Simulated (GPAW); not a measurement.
**ScB2 (P6/mmm): the Sc K absorption edge**

Aim: the near-edge shape at the Sc K edge of ScB2 (P6/mmm), and what the core hole does to it.

Main program and level: GPAW 26.7.0; X-ray absorption from dipole matrix elements to empty bands, plane-wave PAW LDA.

## Step 1: The structure

Symmetry: P6/mmm, No. 191, hexagonal system. Conventional cell: a = 3.150 Å, b = 3.150 Å, c = 3.520 Å, α = 90.00°, β = 90.00°, γ = 120.00°. Nearest to Sc lie 12 B at 2.53 Å. Nearest to B lie 3 B at 1.82 Å and 6 Sc at 2.53 Å. Farther neighbours are not listed.

Coordinates:

```cif
data_structure
_symmetry_space_group_name_H-M 'P6/mmm'
_symmetry_Int_Tables_number 191
_cell_length_a 3.1500
_cell_length_b 3.1500
_cell_length_c 3.5200
_cell_angle_alpha 90.000
_cell_angle_beta 90.000
_cell_angle_gamma 120.000
_cell_volume 30.25
loop_
_atom_site_label
_atom_site_type_symbol
_atom_site_symmetry_multiplicity
_atom_site_Wyckoff_symbol
_atom_site_fract_x
_atom_site_fract_y
_atom_site_fract_z
_atom_site_occupancy
Sc1 Sc 1 a 0.00000 0.00000 0.00000 1
B1 B 2 d 0.66667 0.33333 0.50000 1
```

## Step 2: Ground state of the crystal

The ground state comes first: it tells whether the system has a gap, which decides how the excited electron is treated.

scf.py reads:

```python
import numpy as np
from ase import Atoms
from ase.parallel import parprint, paropen
from gpaw import GPAW, PW, FermiDirac, Mixer, MixerDif, setup_paths
from gpaw.test import gen
setup_paths.insert(0, '.')
gen('Sc', name='nch1s', xcname='LDA', corehole=(1, 0, 0), write_xml=True)
from gpaw.mpi import world
world.barrier()

atoms = Atoms('ScB2',
    cell=[[3.15, 0, 0],
     [-1.575, 2.72798002, 0],
     [0, 0, 3.52]],
    scaled_positions=[[0, 0, 0],
     [0.66666667, 0.33333333, 0.5],
     [0.33333333, 0.66666667, 0.5]],
    pbc=True)
atoms.calc = calc = GPAW(legacy_gpaw=True, mode=PW(430, force_complex_dtype=True), xc='LDA', setups={0: 'nch1s'},
    kpts={'size': (9, 9, 7), 'gamma': True}, occupations=FermiDirac(0.05),
    charge=0, mixer=Mixer(0.1, 5, 50), maxiter=150,
    convergence={'density': 0.0001, 'eigenstates': 1e-6}, txt='scf.txt')
energy = atoms.get_potential_energy() + calc.get_reference_energy()
ef = calc.get_fermi_level()
out = dict(energy=energy, fermi=ef, forces=atoms.get_forces().tolist())
parprint(f'all-electron energy {energy:.4f} eV, Fermi level {ef:.4f} eV')
ev = np.array([[calc.get_eigenvalues(k, s) for k in range(len(calc.get_ibz_k_points()))] for s in range(calc.get_number_of_spins())])
out['homo'], out['lumo'], out['counts'] = ev[ev < ef].max(), ev[ev > ef].min(), sorted(set((ev < ef).sum((0, 2)).tolist()))
out['filled'] = (ev[:, 0] < ef).sum(1).tolist()
import json
with paropen('out.json', 'w') as f:
    json.dump(out, f)
```

Command:

```console
$ OMP_NUM_THREADS=1 mpirun -n 4 gpaw python scf.py
```

Numbers of over 12 decimals in the logs are rounded to 6 here.

The program printed:

```text
Input parameters:
  convergence: {density: 0.0001,
                eigenstates: 1e-06}
  kpts: {gamma: True,
         size: (9, 9, 7)}
  maxiter: 150
  mixer: {backend: pulay,
          beta: 0.1,
          method: separate,
          nmaxold: 5,
          weight: 50}
  mode: {ecut: 430.0,
         force_complex_dtype: True,
         name: pw}
  occupations: {fixmagmom: False,
                name: fermi-dirac,
                width: 0.05}
  setups: {0: nch1s}

Initialize ...

[... PAW data sets ...]

Reference energy: -22066.856780  # eV

Spin-paired calculation

[... convergence settings ...]
Symmetries present (total): 16
  [... symmetry matrices ...]

567 k-points: 9 x 9 x 7 Monkhorst-Pack grid
68 k-points in the irreducible part of the Brillouin zone
       k-points in crystal coordinates                weights
   0:     0.00000000    0.00000000    0.00000000          1/567
   1:     0.00000000    0.00000000    0.14285714          2/567
   2:     0.00000000    0.00000000    0.28571429          2/567
   3:     0.00000000    0.00000000    0.42857143          2/567
   4:     0.11111111    0.00000000    0.00000000          6/567
   5:     0.11111111    0.00000000    0.14285714         12/567
   6:     0.11111111    0.00000000    0.28571429         12/567
   7:     0.11111111    0.00000000    0.42857143         12/567
   8:     0.11111111    0.11111111    0.00000000          6/567
   9:     0.11111111    0.11111111    0.14285714         12/567
          ...
  67:     0.44444444    0.44444444    0.42857143         12/567

Wave functions: Plane wave expansion
  Cutoff energy: 430.000 eV
  Number of coefficients (min, max): 575, 636
  Pulay-stress correction: 0.000000 eV/Ang^3 (de/decut=0.000000)
  Using FFTW library
  Wavefunction extrapolation:
    Improved wavefunction reuse through dual PAW basis

Occupation numbers: Fermi-Dirac:
  width: 0.0500  # eV

Eigensolver
   Davidson(niter=2)

Densities:
  Coarse grid: 16*16*18 grid
  Fine grid: 32*32*36 grid
  Total Charge: 0.000000

Density mixing:
  Method: separate
  Backend: pulay
  Linear mixing parameter: 0.1
  old densities: 5
  Width of damping distribution: 1.1
  Damping of long wavelength oscillations: 50

[... Hamiltonian set-up ...]
Number of atoms: 3
Number of atomic orbitals: 21
Number of bands in calculation: 15
Number of valence electrons: 17
Bands to converge: occupied

... initialized

Initializing position-dependent things.

Density initialized from atomic densities
Creating initial wave functions:
  15 bands from LCAO basis set

         B  B

       Sc

Atomic positions and initial magnetic moments

Positions:
   0 Sc     0.000000    0.000000    0.000000    ( 0.0000,  0.0000,  0.0000)
   1 B      1.575000    0.909327    1.760000    ( 0.0000,  0.0000,  0.0000)
   2 B     -0.000000    1.818653    1.760000    ( 0.0000,  0.0000,  0.0000)

Unit cell:
           periodic     x           y           z      points  spacing
  1. axis:    yes    3.150000    0.000000    0.000000    16     0.1705
  2. axis:    yes   -1.575000    2.727980    0.000000    16     0.1705
  3. axis:    yes    0.000000    0.000000    3.520000    18     0.1956

  Lengths:   3.150000   3.150000   3.520000
  Angles:   90.000000  90.000000 120.000000

Effective grid spacing dv^(1/3) = 0.1872

iter:   1   -23.941631
iter:   2   -23.479085   -0.49  -1.05
iter:   3   -22.802890   -0.56  -1.15
iter:   4   -22.910610   -1.53  -1.66
iter:   5   -22.833168   -1.32  -1.48
iter:   6   -22.830643   -1.98  -2.37
iter:   7   -22.830998c  -2.58  -2.47
iter:   8   -22.831506c  -3.06  -2.48
iter:   9   -22.832689c  -3.06  -2.59
iter:  10   -22.831883c  -3.61  -2.60
iter:  11   -22.831126c  -3.59  -2.76
iter:  12   -22.831132c  -3.93  -3.82
iter:  13   -22.831137c  -4.21  -3.94
iter:  14   -22.831135c  -4.47  -3.92
iter:  15   -22.831136c  -4.64  -3.99
iter:  16   -22.831137c  -4.76  -3.98
iter:  17   -22.831139c  -4.86  -4.03c
iter:  18   -22.831135c  -4.97  -4.09c
iter:  19   -22.831136c  -5.16  -4.58c
iter:  20   -22.831136c  -5.24  -4.79c
iter:  21   -22.831135c  -5.33  -4.92c
iter:  22   -22.831135c  -5.44  -4.98c
iter:  23   -22.831135c  -5.65  -5.09c
iter:  24   -22.831135c  -5.76  -5.25c
iter:  25   -22.831135c  -5.92  -5.32c
iter:  26   -22.831135c  -6.04c -5.47c

Converged after 26 iterations.

Dipole moment: (-0.000000, 0.000000, 0.000000) |e|*Ang

Energy contributions relative to reference atoms: (reference = -22066.856780)

Kinetic:        +11.965567
Potential:      -10.291137
External:        +0.000000
XC:             -24.666455
Entropy (-ST):   -0.009621
Local:           +0.165700
SIC:             +0.000000
--------------------------
Free energy:    -22.835946
Extrapolated:   -22.831135

Showing only first 2 kpts
 Kpt  Band  Eigenvalues  Occupancy
  0     6      7.58211    2.00000
  0     7      7.58276    2.00000
  0     8      8.03514    1.99945
  0     9     12.49731    0.00000

  1     6      7.74654    2.00000
  1     7      7.74703    2.00000
  1     8      9.20671    0.00000
  1     9     11.84544    0.00000

Fermi level: 8.44485

No gap
No difference between direct/indirect transitions

Forces in eV/Ang:
  0 Sc    0.00000    0.00000    0.00000
  1 B     0.00000    0.45553    0.00000
  2 B     0.00000   -0.45553    0.00000
Scalar-relativistic atomic LDA calculation for Sc (Scandium, Z=21)
Core hole in 1s state (1s occupation: 2.0)
600 radial gridpoints.
|------------------------------------------------|
|------------------------------------------------|
[... the atom generator's iteration count ...]

Energy contributions:
-------------------------
Kinetic:     +767.457608
XC:           -37.092069
Potential:  -1492.606323
-------------------------
Total:       -762.240784

state      eigenvalue         ekin         rmax
-----------------------------------------------
1s^2.0 :  -161.115533   213.479235        0.048
2s^2.0 :   -17.378234    36.310250        0.284
2p^6.0 :   -14.259882    35.282801        0.232
3s^2.0 :    -2.010394     7.346128        0.926
3p^6.0 :    -1.233599     6.170333        0.967
3d^1.0 :    -0.125875     2.904225        1.096
4s^2.0 :    -0.157729     0.781674        3.069
4p^0.0 :    -0.055869     0.428549        4.035
-----------------------------------------------
(units: Bohr and Hartree)

Generating PAW setup
Kinetic energy of the core from tauc = 714.815722
Cutoffs:
rc(s)=2.320
rc(p)=2.420
rc(d)=2.260
rc(vbar)=2.260
rc(comp)=2.320
rc(nct)=2.420

Kinetic energy of the core states: 711.275779
Charge: 0.0
Core electrons: 10.0
Valence electrons: 11.0
Pseudo-core charge: 0.000003
Shape function alpha=1.858
Pseudo-electron charge 5.370589
state    eigenvalue         norm
--------------------------------
3s(2) :    -2.010394     0.485647
4s(2) :    -0.157729     0.974367
3p(6) :    -1.233599     0.308068
4p(0) :    -0.055869     0.980668
3d(1) :    -0.125875     0.602148
*d    :     0.874125
--------------------------------

Diagonalizing with gridspacing h=0.050

state   all-electron     PAW
-------------------------------
3s:      -2.010394    -2.010857
3p:      -1.233599    -1.234662
3d:      -0.125875    -0.126424
*f:                    0.063053
-------------------------------
all-electron energy -22089.6879 eV, Fermi level 8.4448 eV
```

Elapsed: 9.2 s, on 4 MPI ranks of Intel Xeon 6975P-C (Granite Rapids), shared host; peak memory 0.14 GiB.

The mesh shows no gap, so the system is treated as a metal and the core electron is put at the Fermi level (neutral cell).

## Step 3: Spectrum without a core hole, Sc atom 1

This cheap baseline ignores the attraction of the hole: it shows the absorber's empty states as they are in the ground state. The data set with a hole of occupation 0 only carries the core orbital.

The absorber has 12 B at 2.53 Å (12-fold, site symmetry 6/mmm).

xas.py reads:

```python
import numpy as np
from ase import Atoms
from ase.parallel import parprint, paropen
from gpaw import GPAW, PW, FermiDirac, Mixer, MixerDif, setup_paths
from gpaw.test import gen
setup_paths.insert(0, '.')
gen('Sc', name='nch1s', xcname='LDA', corehole=(1, 0, 0), write_xml=True)
from gpaw.mpi import world
world.barrier()

atoms = Atoms('ScB2',
    cell=[[3.15, 0, 0],
     [-1.575, 2.72798002, 0],
     [0, 0, 3.52]],
    scaled_positions=[[0, 0, 0],
     [0.66666667, 0.33333333, 0.5],
     [0.33333333, 0.66666667, 0.5]],
    pbc=True)
atoms.calc = calc = GPAW(legacy_gpaw=True, mode=PW(430, force_complex_dtype=True), xc='LDA', setups={0: 'nch1s'},
    kpts={'size': (12, 12, 10), 'gamma': True}, occupations=FermiDirac(0.1),
    charge=0, mixer=Mixer(0.1, 5, 50), maxiter=150,
    convergence={'density': 0.0001, 'eigenstates': 1e-6}, txt='scf.txt')
energy = atoms.get_potential_energy() + calc.get_reference_energy()
ef = calc.get_fermi_level()
out = dict(energy=energy, fermi=ef, forces=atoms.get_forces().tolist())
parprint(f'all-electron energy {energy:.4f} eV, Fermi level {ef:.4f} eV')
ev = np.array([[calc.get_eigenvalues(k, s) for k in range(len(calc.get_ibz_k_points()))] for s in range(calc.get_number_of_spins())])
out['homo'], out['lumo'], out['counts'] = ev[ev < ef].max(), ev[ev > ef].min(), sorted(set((ev < ef).sum((0, 2)).tolist()))
out['filled'] = (ev[:, 0] < ef).sum(1).tolist()

from ase.units import Ha
from gpaw.xas import dipole_matrix_elements
nb = int(calc.get_number_of_electrons() / 2) + 26
top = nb
nscf = calc.fixed_density(kpts={'size': (9, 9, 7), 'gamma': True},
    convergence={'eigenstates': 1.0}, txt='nscf.txt')
nscf.diagonalize_full_hamiltonian(nbands=nb)
cell = atoms.cell.array
ops = [cell.T @ U.T @ np.linalg.inv(cell.T) for U in nscf.wfs.kd.symmetry.op_scc]
E = np.arange(-25, 34, 0.1)
fwhm = np.interp(E, [4, 25], [0.9, 3.5])
Y, X, zero, highest = 0, 0, 1e9, 1e9
for spin in range(nscf.get_number_of_spins()):
    wfs = nscf.wfs
    mine = wfs.bd.get_slice()  # this rank's bands
    A = dipole_matrix_elements(wfs.setups[0])
    eps = np.zeros((wfs.kd.nibzkpts, nb))
    d = np.zeros((3, A.shape[1], wfs.kd.nibzkpts, nb), complex)
    for kpt in wfs.kpt_u:
        if kpt.s == spin and 0 in kpt.P_ani:
            eps[kpt.k, mine] = kpt.eps_n * Ha
            d[:, :, kpt.k, mine] = (kpt.weight * wfs.nspins / 2) ** 0.5 * np.inner(A, kpt.P_ani[0])
    world.sum(eps)
    world.sum(d)
    T = np.einsum('amkn,bmkn->abkn', d, d.conj()).real
    T = sum(np.einsum('ai,ijkn,bj->abkn', R, T, R) for R in ops) / len(ops)
    empty = eps > ef
    zero, highest = min(zero, eps[empty].min()), min(highest, eps[:, top - 1].min())
    lines = [(eps, T, empty)] if spin == 0 else lines + [(eps, T, empty)]
for eps, T, empty in lines:
    f = np.einsum('aakn->akn', T).reshape(3, -1)
    x = eps.ravel() - zero
    w = np.interp(x, E, fwhm) / 2.35482
    g = np.exp(-0.5 * ((E[:, None] - x) / w) ** 2) / (w * (2 * np.pi) ** 0.5)
    Y = Y + (f * empty.ravel()) @ g.T
    X = X + (f * ~empty.ravel()) @ g.T
out.update(E=E.round(2).tolist(), xas=Y.tolist(), xes=X.tolist(), zero=zero, valid=highest - zero, nk=len(eps), nb=nb)
for i in range(0, len(E), 10):
    parprint(f'{E[i]:7.2f}', *(f'{v:10.3e}' for v in Y[:, i]))
import json
with paropen('out.json', 'w') as f:
    json.dump(out, f)
```

Command:

```console
$ OMP_NUM_THREADS=1 mpirun -n 4 gpaw python xas.py
```

The program printed:

```text
Input parameters:
  convergence: {density: 0.0001,
                eigenstates: 1e-06}
  kpts: {gamma: True,
         size: (12, 12, 10)}
  maxiter: 150
  mixer: {backend: pulay,
          beta: 0.1,
          method: separate,
          nmaxold: 5,
          weight: 50}
  mode: {ecut: 430.0,
         force_complex_dtype: True,
         name: pw}
  occupations: {fixmagmom: False,
                name: fermi-dirac,
[...]
*d    :     0.874125
--------------------------------

Diagonalizing with gridspacing h=0.050

state   all-electron     PAW
-------------------------------
3s:      -2.010394    -2.010857
3p:      -1.233599    -1.234662
3d:      -0.125875    -0.126424
*f:                    0.063053
-------------------------------
all-electron energy -22089.6868 eV, Fermi level 8.4886 eV
[...]
32.00  1.137e-06  1.075e-06  7.266e-07
  33.00  1.419e-06  1.245e-06  7.446e-07
[key lines of the parts left out:]
Converged after 37 iterations.
Dipole moment: (-0.000000, 0.000000, 0.000000) |e|*Ang
Free energy:    -22.844602
Fermi level: 8.48863
```

It took 22 s on 4 MPI ranks; peak memory 0.23 GiB; 87 s of CPU time.

The Sc K spectrum, Sc atom 1, no core hole (energy from the lowest empty level; intensity scaled to a mean of 1 over the first 20 eV; polarised curves are means over the symmetry-equivalent atoms):

| E (eV) | isotropic | ε ⊥ c | ε ∥ c |
| --- | --- | --- | --- |
| -2.0 | 0.00 | 0.00 | 0.00 |
| -1.0 | 0.00 | 0.00 | 0.00 |
| 0.0 | 0.04 | 0.05 | 0.03 |
| 1.0 | 0.04 | 0.05 | 0.03 |
| 2.0 | 0.05 | 0.05 | 0.07 |
| 3.0 | 0.16 | 0.15 | 0.19 |
| 4.0 | 0.22 | 0.18 | 0.31 |
| 5.0 | 0.28 | 0.14 | 0.56 |
| 6.0 | 0.27 | 0.24 | 0.34 |
| 7.0 | 0.54 | 0.60 | 0.42 |
| 8.0 | 0.60 | 0.55 | 0.71 |
| 9.0 | 0.75 | 0.76 | 0.72 |
| 10.0 | 0.95 | 1.21 | 0.45 |
| 11.0 | 0.83 | 1.01 | 0.47 |
| 12.0 | 0.98 | 1.08 | 0.79 |
| 13.0 | 1.41 | 1.51 | 1.22 |
| 14.0 | 1.96 | 2.18 | 1.54 |
| 15.0 | 2.25 | 2.42 | 1.91 |
| 16.0 | 2.46 | 2.51 | 2.36 |
| 17.0 | 2.38 | 2.26 | 2.61 |
| 18.0 | 1.88 | 1.55 | 2.56 |
| 19.0 | 1.34 | 0.88 | 2.26 |
| 20.0 | 1.10 | 0.63 | 2.04 |
| 21.0 | 1.18 | 0.75 | 2.02 |
| 22.0 | 1.37 | 1.04 | 2.03 |
| 23.0 | 1.48 | 1.31 | 1.82 |
| 24.0 | 1.46 | 1.48 | 1.43 |
| 25.0 | 1.40 | 1.56 | 1.07 |
| 26.0 | 1.33 | 1.56 | 0.86 |
| 27.0 | 1.27 | 1.50 | 0.80 |
| 28.0 | 1.21 | 1.42 | 0.80 |
| 29.0 | 1.17 | 1.33 | 0.85 |
| 30.0 | 1.17 | 1.28 | 0.94 |
| 31.0 | 1.26 | 1.38 | 1.04 |
| 32.0 | 1.48 | 1.68 | 1.10 |

Main maxima below 30 eV (height): 10.0 eV (0.95), 16.3 eV (2.48) and 23.3 eV (1.49). A K edge sees empty p states. The first eV above the zero hold little dipole weight, as the lowest empty bands are of d character; the main edge, of 4p character, rises through 0.6 near 8 eV above the zero.

The same matrix elements for filled bands give the Sc K emission of Sc atom 1 (ground-state approximation; energy from the lowest empty level, largest value 1):

| E (eV) | emission |
| --- | --- |
| -24.00 | 0.00 |
| -23.25 | 0.00 |
| -22.50 | 0.00 |
| -21.75 | 0.00 |
| -21.00 | 0.00 |
| -20.25 | 0.00 |
| -19.50 | 0.00 |
| -18.75 | 0.00 |
| -18.00 | 0.00 |
| -17.25 | 0.00 |
| -16.50 | 0.00 |
| -15.75 | 0.00 |
| -15.00 | 0.00 |
| -14.25 | 0.00 |
| -13.50 | 0.00 |
| -12.75 | 0.00 |
| -12.00 | 0.00 |
| -11.25 | 0.03 |
| -10.50 | 0.16 |
| -9.75 | 0.34 |
| -9.00 | 0.34 |
| -8.25 | 0.26 |
| -7.50 | 0.19 |
| -6.75 | 0.18 |
| -6.00 | 0.23 |
| -5.25 | 0.17 |
| -4.50 | 0.28 |
| -3.75 | 0.37 |
| -3.00 | 0.59 |
| -2.25 | 0.95 |
| -1.50 | 0.76 |
| -0.75 | 0.26 |
| 0.00 | 0.08 |
| 0.75 | 0.00 |
| 1.50 | 0.00 |
| 2.25 | 0.00 |
| 3.00 | 0.00 |

Emission maxima: -9.4 eV (0.35), -6.2 eV (0.25) and -2.0 eV (1.00).

## Step 4: Reference energy of the supercell

The photon energy needs a difference of total energies, so the cell and mesh of the coming hole run are first run without a hole.

Edit scf.py of step 2 so:

```diff
@@ -10,12 +10,27 @@
 
-atoms = Atoms('ScB2',
-    cell=[[3.15, 0, 0],
-     [-1.575, 2.72798002, 0],
-     [0, 0, 3.52]],
+atoms = Atoms('Sc6B12',
+    cell=[[0, 5.45596004, 0],
+     [-4.725, 2.72798002, 0],
+     [0, 0, 7.04]],
     scaled_positions=[[0, 0, 0],
-     [0.66666667, 0.33333333, 0.5],
-     [0.33333333, 0.66666667, 0.5]],
+     [0, 0, 0.5],
+     [0.33333333, 0.33333333, 0],
+     [0.33333333, 0.33333333, 0.5],
+     [0.66666667, 0.66666667, 0],
+     [0.66666667, 0.66666667, 0.5],
+     [0.33333333, 0.66666667, 0.25],
+     [0.33333333, 0.66666667, 0.75],
+     [0.66666667, 0, 0.25],
+     [0.66666667, 0, 0.75],
+     [0, 0.33333333, 0.25],
+     [0, 0.33333333, 0.75],
+     [0.33333333, 0, 0.25],
+     [0.33333333, 0, 0.75],
+     [0.66666667, 0.33333333, 0.25],
+     [0.66666667, 0.33333333, 0.75],
+     [0, 0.66666667, 0.25],
+     [0, 0.66666667, 0.75]],
     pbc=True)
 atoms.calc = calc = GPAW(legacy_gpaw=True, mode=PW(430, force_complex_dtype=True), xc='LDA', setups={0: 'nch1s'},
-    kpts={'size': (9, 9, 7), 'gamma': True}, occupations=FermiDirac(0.05),
+    kpts={'size': (5, 5, 4), 'gamma': True}, occupations=FermiDirac(0.1),
     charge=0, mixer=Mixer(0.1, 5, 50), maxiter=150,
```

Command:

```console
$ OMP_NUM_THREADS=1 mpirun -n 4 gpaw python scf.py
```

The program printed:

```text
Input parameters:
  convergence: {density: 0.0001,
                eigenstates: 1e-06}
  kpts: {gamma: True,
         size: (5, 5, 4)}
  maxiter: 150
  mixer: {backend: pulay,
          beta: 0.1,
          method: separate,
          nmaxold: 5,
          weight: 50}
  mode: {ecut: 430.0,
         force_complex_dtype: True,
         name: pw}
  occupations: {fixmagmom: False,
                name: fermi-dirac,
[...]
4s(2) :    -0.157729     0.974367
3p(6) :    -1.233599     0.308068
4p(0) :    -0.055869     0.980668
3d(1) :    -0.125875     0.602148
*d    :     0.874125
--------------------------------

Diagonalizing with gridspacing h=0.050

state   all-electron     PAW
-------------------------------
3s:      -2.010394    -2.010857
3p:      -1.233599    -1.234662
3d:      -0.125875    -0.126424
*f:                    0.063053
-------------------------------
all-electron energy -132538.1299 eV, Fermi level 8.5140 eV
[key lines of the parts left out:]
Converged after 35 iterations.
Dipole moment: (0.000000, 0.000000, 0.000000) |e|*Ang
Free energy:   -137.072453
Fermi level: 8.51398
```

Run time: 74 s. Hardware: 4 MPI ranks; peak memory 0.33 GiB.

Reference energy: -132538.130 eV with the cores included.

[end of part 1 of 2]

[Banner, clock and machine lines of the logs are left out without a mark of their own.]

[Logs are printed without paths, hosts, clocks, repeated set-up lines and the standing remarks that a program may print on its own settings, such as how far it seeks lower states.]

[Hosts, paths, dates, database ids (printed as entryN), source tags and the programs' standing remarks are cut or masked in the printed files.]

[Lists of maxima count a maximum above −3 eV only where it reaches 4 % of the highest in the window and stands out from its surroundings by 2 % of it (1.5 % where it reaches 55 %); shoulders and weaker maxima are passed over, and of the rest the first, up to two pre-edge ones and the few strongest are named.]
